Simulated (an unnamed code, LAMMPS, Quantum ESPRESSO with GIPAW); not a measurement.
# From 29Si NMR to local structure in Si5Ba5O15

The model is a silicate glass of 25 atoms, Si5Ba5O15, relaxed by DFT. Its 29Si parameters were calculated by GIPAW (PBE, shifts against TMS).

Simulated spectrum: 29Si MAS at 25 kHz, 20 T (169.3 MHz), lines broadened by 4 ppm; rigid lattice, with dipolar and J couplings left out.

| δ (ppm) | intensity |
| --- | --- |
| -64.0 | 0.00 |
| -65.3 | 0.00 |
| -66.5 | 0.01 |
| -67.8 | 0.01 |
| -69.1 | 0.01 |
| -70.4 | 0.01 |
| -71.7 | 0.01 |
| -73.0 | 0.02 |
| -74.3 | 0.03 |
| -75.6 | 0.05 |
| -76.9 | 0.11 |
| -78.2 | 0.29 |
| -79.5 | 0.60 |
| -80.8 | 0.84 |
| -82.1 | 0.90 |
| -83.4 | 0.84 |
| -84.7 | 0.74 |
| -86.0 | 0.82 |
| -87.3 | 0.98 |
| -87.9 | 1.00 |
| -88.6 | 0.98 |
| -89.9 | 0.83 |
| -91.2 | 0.71 |
| -92.5 | 0.71 |
| -93.8 | 0.53 |
| -95.1 | 0.26 |
| -96.4 | 0.10 |
| -97.7 | 0.04 |
| -98.9 | 0.03 |
| -100.2 | 0.02 |
| -101.5 | 0.01 |
| -102.8 | 0.01 |
| -104.1 | 0.01 |
| -105.4 | 0.01 |
| -106.7 | 0.01 |
| -108.0 | 0.00 |
| -109.2 | 0.00 |

Well-separated maxima, weaker and overlapping ones left out (ppm: height): -82.1: 0.90, -87.9: 1.00.

```tsv
line	δ_iso (ppm)	span on the shift scale (ppm)
1	-80.4	59.0
2	-83.1	87.6
3	-86.8	88.7
4	-89.1	56.5
5	-92.7	59.7
```

Which structural unit stands behind each line?

In the model: Q1: line 1; Q2: lines 2, 3, 4; Q3: line 5. Some classes lie closer than the error of the calculation, or overlap, so these parameters alone don't settle every line.

```tsv
atom	surroundings	further	mean bond (Å)	bridge angle (°)	δ_iso (ppm)
Si2	Q1	next 1 Si	1.655	126	-80.4
Si3	Q2	next 2 Si	1.660	130	-83.1
Si1	Q2	next 2 Si	1.656	138	-86.8
Si5	Q2	next 2 Si	1.638	134	-89.1
Si4	Q3	next 3 Si	1.646	141	-92.7
```

The mean 29Si shift falls with the number of bridging anions, by 6 ppm per bridge from Q1 to Q3, the order on which Qn assignments rest, though with so few atoms angles weigh in as well. The shares of structural units belong to this one small cell, cooled at 100 K/ps, and are not those of a real glass. Spin-orbit coupling is missing, which matters for the heavy atoms and their light neighbours. The k mesh (2×2×2, shifted) is coarse and was not converged for this cell. The reference line of 29Si has a scatter of 1.4 ppm.

Wall times in the study that this comes from, which may hold more runs than are used here (PBE, BaSiO3, 25 atoms, k-mesh 2×2×2, cutoff 50 Ry), all on 4 MPI ranks of Arm Neoverse V1, shared host:

| program | run | wall time |
| --- | --- | --- |
| Quantum ESPRESSO's pw.x | SCF | 3.8 min |
| Quantum ESPRESSO's gipaw.x | NMR shieldings | 38 min |

Each time is that of one step. Some steps read the files of earlier runs, which need not all be listed here.

[Logs are printed without paths, hosts, clocks, repeated set-up lines and the standing remarks that a program may print on its own settings, such as how far it seeks lower states.]

[Hosts, paths, dates, database ids (printed as entryN), source tags and the programs' standing remarks are cut or masked in the printed files.]

[Where a shifted k mesh is named, it is that of the shielding runs; field gradients and relaxations by the unnamed code can have run on the unshifted mesh.]

[This study's Quantum ESPRESSO runs used a patched development version (8.0dev).]
